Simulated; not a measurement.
# 2H-CrSe2 bilayer (AA) in a perpendicular field, part 3 of 3

Wanted: the out-of-plane response of the 2H-CrSe2 bilayer (AA). A positive field points along +c.

Plane-wave DFT, PBE-D3(BJ), built-in PAW (the session's first sound run).

So far. Step 7 (Single point, field 0.25 V/Å): The dipole is 0.135 e·Å, and the gap 0.523 eV. Step 8 (Atoms held, field -0.25 V/Å): The dipole is -0.135 e·Å, and the gap 0.523 eV.

### Step 9. Response, atoms held

This step: plane-wave DFT, PBE-D3(BJ), built-in PAW; response to a field along the normal, atoms held.

The dipoles give the slope, and the difference of two potentials shows where the field is screened.

Numbers from this step:

```yaml
equivalent_conductor_thickness_p_eps_0ae: 11.18 Å
distance_between_the_outer_atoms: 9.986 Å
```

The dipole of the cell by applied field:

```
applied field (V/Å)  dipole of the cell (e·Å)
             -0.250                    -0.135
             -0.030                   -0.0161
              0.000                   -8.2e-7
              0.030                    0.0161
              0.150                    0.0807
              0.250                     0.135
```

Local field over the applied field, running mean. From the potentials at -0.03 and 0.03 V/Å; running mean over 2.5 Å. The local field over applied field by z:

```
z (Å)  local field over applied field
  4.5                           0.998
  5.0                           0.994
  5.5                           0.984
  6.0                           0.956
  6.5                           0.892
  7.0                           0.771
  7.5                           0.607
  8.0                           0.432
  8.5                           0.261
  9.0                           0.130
  9.5                          0.0638
 10.0                          0.0376
 10.5                          0.0244
 11.0                          0.0315
 11.5                          0.0467
 12.0                          0.0846
 12.5                           0.170
 13.0                           0.278
 13.5                           0.360
 14.0                           0.388
 14.5                           0.358
 15.0                           0.275
 15.5                           0.167
 16.0                          0.0828
 16.5                          0.0463
 17.0                          0.0311
 17.5                          0.0245
 18.0                          0.0382
 18.5                          0.0648
 19.0                           0.133
 19.5                           0.266
 20.0                           0.437
 20.5                           0.612
 21.0                           0.775
 21.5                           0.895
 22.0                           0.958
 22.5                           0.984
 23.0                           0.994
 23.5                           0.998
```

Electrons, planar mean, per unit field. The induced electron density by z:

```
z (Å)  induced electron density (e/Å³ per V/Å)
  4.5                                   8.3e-6
  5.0                                   2.6e-5
  5.5                                   7.5e-5
  6.0                                   2.1e-4
  6.5                                   5.5e-4
  7.0                                  0.00135
  7.5                                  0.00278
  8.0                                  0.00352
  8.5                                  0.00138
  9.0                                   8.0e-4
  9.5                                   5.0e-4
 10.0                                  -7.1e-4
 10.5                                   2.2e-5
 11.0                                   5.4e-4
 11.5                                  -1.6e-4
 12.0                                  -5.6e-4
 12.5                                  -7.3e-4
 13.0                                 -0.00249
 13.5                                 -0.00201
 14.0                                   2.9e-5
 14.5                                  0.00206
 15.0                                  0.00246
 15.5                                   7.1e-4
 16.0                                   5.6e-4
 16.5                                   1.2e-4
 17.0                                  -5.3e-4
 17.5                                   1.3e-5
 18.0                                   7.1e-4
 18.5                                  -5.4e-4
 19.0                                  -8.0e-4
 19.5                                 -0.00143
 20.0                                 -0.00353
 20.5                                 -0.00273
 21.0                                 -0.00132
 21.5                                  -5.4e-4
 22.0                                  -2.0e-4
 22.5                                  -7.3e-5
 23.0                                  -2.5e-5
 23.5                                  -8.1e-6
```

The smaller of the gaps on the path and on the k-mesh, counted as 0 under 0.03 eV. Table of gap by applied field:

```
applied field (V/Å)  gap (eV)
             -0.250     0.523
             -0.030     0.772
              0.000     0.795
              0.030     0.772
              0.150     0.637
              0.250     0.523
```

By hand: between -0.03 and 0.03 V/Å the dipole changes by 0.03227 e·Å, a slope of 0.5378 e·Å²/V. A perfect conductor of thickness t has p = ε₀AEt, so t = 180.95 × 0.5378 / 8.708 = 11.18 Å (e/ε₀ = 180.95 V·Å, A in Å²).

The induced dipole is that of a conductor 11.18 Å thick.

### Step 10. A changed input: basis.ecutwfc = "800 eV" and hamiltonian.xc = "pbesol"

This step: plane-wave DFT, PBE-D3(BJ), built-in PAW, but for the change named below.

A run with a changed input: it repeats the earlier run at 0.03 V/Å with basis.ecutwfc to 800 eV and hamiltonian.xc from pbe to pbesol.

File input.yaml:

```yaml
crystal:
  lattice:
    - [3.1710140817, 0.0, 0.0]
    - [-1.5855070409, 2.7461787505, 0.0]
    - [0.0, 0.0, 27.9861071848]
  atoms:
    - { symbol: Se, position: [0.3333333333, 0.6666666667, 0.3215881344] }
    - { symbol: Cr, position: [0.0, 0.0, 0.3778202898] }
    - { symbol: Se, position: [0.3333333333, 0.6666666667, 0.4340403288] }
    - { symbol: Se, position: [0.3333333333, 0.6666666667, 0.5659596712] }
    - { symbol: Cr, position: [0.0, 0.0, 0.6221797102] }
    - { symbol: Se, position: [0.3333333333, 0.6666666667, 0.6784118656] }
kpoints:
  mp_grid: { grid: [18, 18, 1] }
  band_path:
    path: [[0, 0, 0], [0.5, 0, 0], [0.33333333, 0.33333333, 0], [0, 0, 0]]
    npoints: 16
hamiltonian:
  xc: pbesol
  dispersion: d3bj
scf:
  occupations: { method: fermi_dirac, width: 0.02585 }
  convergence: { dr2_threshold: 1.0e-10 }
efield:
  axis: 3
  dipole_correction: true
  ramp_position: 0.97
  ramp_width: 0.06
  amplitude: 0.03
output:
  write_potential: true
  write_density: true
  volumetric_format: npy
basis:
  ecutwfc: "800 eV"
```

On the command line:

```
> dft run input.yaml --threads 4 --pin off --max-ram 6144MiB --backend cpu --events-out ev --progress --plain --runs-dir out
```

Numbers of over 12 decimals in the logs are rounded to 6 here.

Output:

```text
[...]
Crystal: 6 atoms, lattice volume = 243.708 Å³
Basis set: ecut = 800 eV, 12603 PW (Γ)
Bands: 56, of which v1, the nominal top of the filled ones, is band 46 counted from 1 (45 counted from 0)
Symmetry: 6 space group operations
k-points: 37 of 324 (time reversal used)
[...]
SCF iter   1: F=—  HF=-28405.331477 eV  |F-HF|=—  |Δ(HF+E_count)|=         —  Δρ=1.16e-1  dr2=3.81e1  ethr=3.10e-3  p=0.018 e·Å  D=1.34e-2 V/Å  ΔV_dip=-0.37 eV  dr2_dipole=6.89e-5  V_vac-E_F(+/−)=4.74/4.34 eV  ⟨swp⟩=11.7  Hψ=9226  notcnv=0
[...]
SCF iter  21: F=-28399.996696 eV  HF=-28399.996696 eV  |F-HF|=1.31e-10  |Δ(HF+E_count)|=  1.71e-10  Δρ=9.46e-8  dr2=3.08e-11  ethr=1.00e-12  p=0.016 e·Å  D=1.20e-2 V/Å  ΔV_dip=-0.34 eV  dr2_dipole=6.78e-13  V_vac-E_F(+/−)=5.07/4.64 eV  ⟨swp⟩=11.8  Hψ=5938  notcnv=0
SCF 1 converged in 21 iterations: F = -28399.996696 eV  dr2 = 3.08e-11
[...]
SCF converged after 21 iterations
Free energy (F): -28399.996696 eV
[...]
Internal energy: -28399.996696 eV  (E = F + TS)
E sigma→0 (E₀):  -28399.996696 eV
Fermi energy:    2.747333 eV
Dipole field:    D = 0.011997 V/Å  (p = 0.016158 e·Å, saw-weighted, corrected)
Work function:   not extracted (applied field tilts the vacuum); planar V_es + V_field profile in the machine report
[...]
--- Band table (eV; the first three rows and the last of 37) ---
  k-point 0: bands = [... 42 lower, 1.4949, 1.4949, 1.9623, 2.2813, 5.2585, 5.2585, 5.3150, 5.3150, ... 6 higher]
  k-point 1: bands = [... 42 lower, 1.4440, 1.5188, 1.9644, 2.2707, 5.0293, 5.0925, 5.1462, 5.2241, ... 6 higher]
  k-point 2: bands = [... 42 lower, 1.3375, 1.5464, 1.9557, 2.2233, 4.5161, 4.5929, 4.6302, 4.7347, ... 6 higher]
  k-point 36: bands = [... 42 lower, 0.4636, 0.8082, 2.3128, 2.3593, 3.1354, 3.1703, 3.9276, 4.0996, ... 6 higher]
```

It took 52 s on 4 threads of Intel Xeon Platinum 8488C (Sapphire Rapids), shared host; peak memory 2 GiB; 3.4 min of CPU time.

This step gave:

```
dipole along the normal            : 0.01616 e·Å
gap along the path                 : 0.7761 eV
smallest direct gap along the path : 0.7761 eV
gap, the smaller of path and mesh  : 0.7761 eV
```

Electronic bands along the path, in eV, zero at the Fermi level of the run, which the smearing sets inside the gap:

```
  point  band 43  band 44  band 45  band 46  band 47  band 48  band 49  band 50
      Γ    -1.25    -1.25    -0.79    -0.47     2.51     2.51     2.57     2.57
halfway    -1.57    -1.55    -1.05    -0.94     0.80     1.00     1.36     1.46
      M    -1.23    -1.10    -1.07    -1.02     0.62     0.65     0.84     0.90
halfway    -2.24    -1.87    -0.65    -0.59     0.58     0.62     1.05     1.16
      K    -2.28    -1.94    -0.43    -0.39     0.39     0.42     1.18     1.35
halfway    -1.66    -1.28    -0.94    -0.87     0.66     0.87     1.05     1.11
      Γ    -1.25    -1.25    -0.79    -0.47     2.51     2.51     2.57     2.57
```

```
                               quantity  this run  earlier run  difference
          dipole along the normal (e·Å)   0.01616      0.01613      2.3e-5
                gap along the path (eV)    0.7761       0.7725      0.0036
smallest direct gap along the path (eV)    0.7761       0.7725      0.0036
```

Nothing in the table moves by 0.01 in its unit (for the dipole 0.5 % and 5e-5 e·Å). The run took 21 SCF cycles against 20.

The path shows a direct gap of 0.78 eV (valence top at K, conduction bottom at K).

### Step 11. A changed input: efield.amplitude = 0.2

This step: plane-wave DFT, PBE-D3(BJ), built-in PAW.

Another changed input: it repeats the earlier run at 0.03 V/Å with efield.amplitude from 0.03 to 0.2.

Changes to input.yaml since step 10:

```diff
@@ -18,3 +18,3 @@
 hamiltonian:
-  xc: pbesol
+  xc: pbe
   dispersion: d3bj
@@ -28,3 +28,3 @@
   ramp_width: 0.06
-  amplitude: 0.03
+  amplitude: 0.2
 output:
@@ -33,3 +33 @@
   volumetric_format: npy
-basis:
-  ecutwfc: "800 eV"
```

Output:

```text
[...]
Crystal: 6 atoms, lattice volume = 243.708 Å³
Basis set: ecut = 420 eV, 4749 PW (Γ)
Bands: 56, of which v1, the nominal top of the filled ones, is band 46 counted from 1 (45 counted from 0)
Symmetry: 6 space group operations
k-points: 37 of 324 (time reversal used)
[...]
SCF iter   1: F=—  HF=-28641.653176 eV  |F-HF|=—  |Δ(HF+E_count)|=         —  Δρ=1.13e-1  dr2=3.65e1  ethr=3.10e-3  p=0.121 e·Å  D=8.96e-2 V/Å  ΔV_dip=-2.51 eV  dr2_dipole=2.43e-3  V_vac-E_F(+/−)=5.72/3.09 eV  ⟨swp⟩=11.1  Hψ=9083  notcnv=0
[...]
SCF iter  21: F=-28636.707408 eV  HF=-28636.707408 eV  |F-HF|=1.64e-10  |Δ(HF+E_count)|=  4.00e-11  Δρ=8.77e-8  dr2=4.68e-11  ethr=1.00e-12  p=0.108 e·Å  D=7.99e-2 V/Å  ΔV_dip=-2.24 eV  dr2_dipole=1.05e-11  V_vac-E_F(+/−)=6.19/3.29 eV  ⟨swp⟩=11.9  Hψ=6047  notcnv=0
SCF 1 converged in 21 iterations: F = -28636.707408 eV  dr2 = 4.68e-11
[...]
SCF converged after 21 iterations
Free energy (F): -28636.707408 eV
[...]
Internal energy: -28636.707408 eV  (E = F + TS)
E sigma→0 (E₀):  -28636.707408 eV
Entropy (-TS):   -0.000000 eV (-0.000 meV/atom)
Fermi energy:    2.841245 eV
Dipole field:    D = 0.079898 V/Å  (p = 0.107608 e·Å, saw-weighted, corrected)
Work function:   not extracted (applied field tilts the vacuum); planar V_es + V_field profile in the machine report
[...]
--- Band table (eV; the first three rows and the last of 37) ---
  k-point 0: bands = [... 42 lower, 1.6894, 1.6894, 2.0302, 2.4109, 5.2516, 5.2516, 5.3858, 5.3858, ... 6 higher]
  k-point 1: bands = [... 42 lower, 1.6335, 1.6901, 2.0341, 2.4005, 5.0334, 5.1277, 5.2700, 5.2838, ... 6 higher]
  k-point 2: bands = [... 42 lower, 1.4795, 1.6725, 2.0269, 2.3552, 4.5648, 4.5792, 4.8296, 4.8701, ... 6 higher]
  k-point 36: bands = [... 42 lower, 0.5142, 0.9251, 2.3172, 2.5512, 3.1311, 3.3635, 3.9796, 4.2021, ... 6 higher]
```

The job ended after 19 s (4 threads; peak memory 0.97 GiB).

This step gave:

* dipole along the normal: 0.1076 e·Å
* gap along the path: 0.5800 eV
* smallest direct gap along the path: 0.5800 eV
* gap, the smaller of path and mesh: 0.5800 eV

Electronic bands along the path, in eV, zero at the Fermi level of the run, which the smearing sets inside the gap:

```
  point  band 43  band 44  band 45  band 46  band 47  band 48  band 49  band 50
      Γ    -1.15    -1.15    -0.81    -0.43     2.41     2.41     2.54     2.54
halfway    -1.56    -1.46    -1.11    -0.87     0.76     1.04     1.34     1.36
      M    -1.28    -1.17    -1.02    -0.93     0.52     0.75     0.75     0.99
halfway    -2.28    -1.85    -0.73    -0.49     0.49     0.72     0.98     1.23
      K    -2.33    -1.92    -0.52    -0.29     0.29     0.52     1.14     1.36
halfway    -1.69    -1.26    -1.01    -0.78     0.63     0.90     0.97     1.13
      Γ    -1.15    -1.15    -0.81    -0.43     2.41     2.41     2.54     2.54
```

```
                               quantity  this run  earlier run  difference
          dipole along the normal (e·Å)    0.1076      0.01613       0.091
                gap along the path (eV)    0.5800       0.7725       -0.19
smallest direct gap along the path (eV)    0.5800       0.7725       -0.19
```

The applied field differs, and the slope found earlier predicts a dipole of 0.108 e·Å; this run gives 0.108 e·Å, in line with it.

Besides the dipole, what moves beyond 0.01 in its unit (for the dipole 0.5 % and 5e-5 e·Å): gap along the path (-0.192 eV) and smallest direct gap along the path (-0.192 eV).

### Step 12. Outcome

- gap without field: 0.795 eV
- ionisation energy, upper face: 5.19 eV
- electron affinity, upper face: 4.40 eV
- equivalent conductor thickness, atoms held: 11.2 Å

The induced dipole equals that of a perfect conductor 11.18 Å thick, while the outer atoms lie 9.99 Å apart; an out-of-plane ε follows only once a thickness t is chosen, by 1 − 1/ε = 11.18 Å / t. The gap goes from 0.80 eV to 0.52 eV at -0.25 V/Å. With the field reversed the gap is 0.52 eV at 0.25 V/Å. Semilocal functionals give gaps that are too small, and excitons are not included. The main runs have no spin polarisation; a magnetic state could lie lower and would change these results. Spin-orbit coupling is left out.

[Logs are printed without paths, hosts, clocks, repeated set-up lines and the standing remarks that a program may print on its own settings, such as how far it seeks lower states.]

[Hosts, paths, dates, database ids (printed as entryN), source tags and the programs' standing remarks are cut or masked in the printed files.]

[Maps of the electrostatic potential energy from the program leave out the sawtooth potential of an applied field or a dipole correction, so their vacuum need not be flat; planar profiles and work functions include it.]
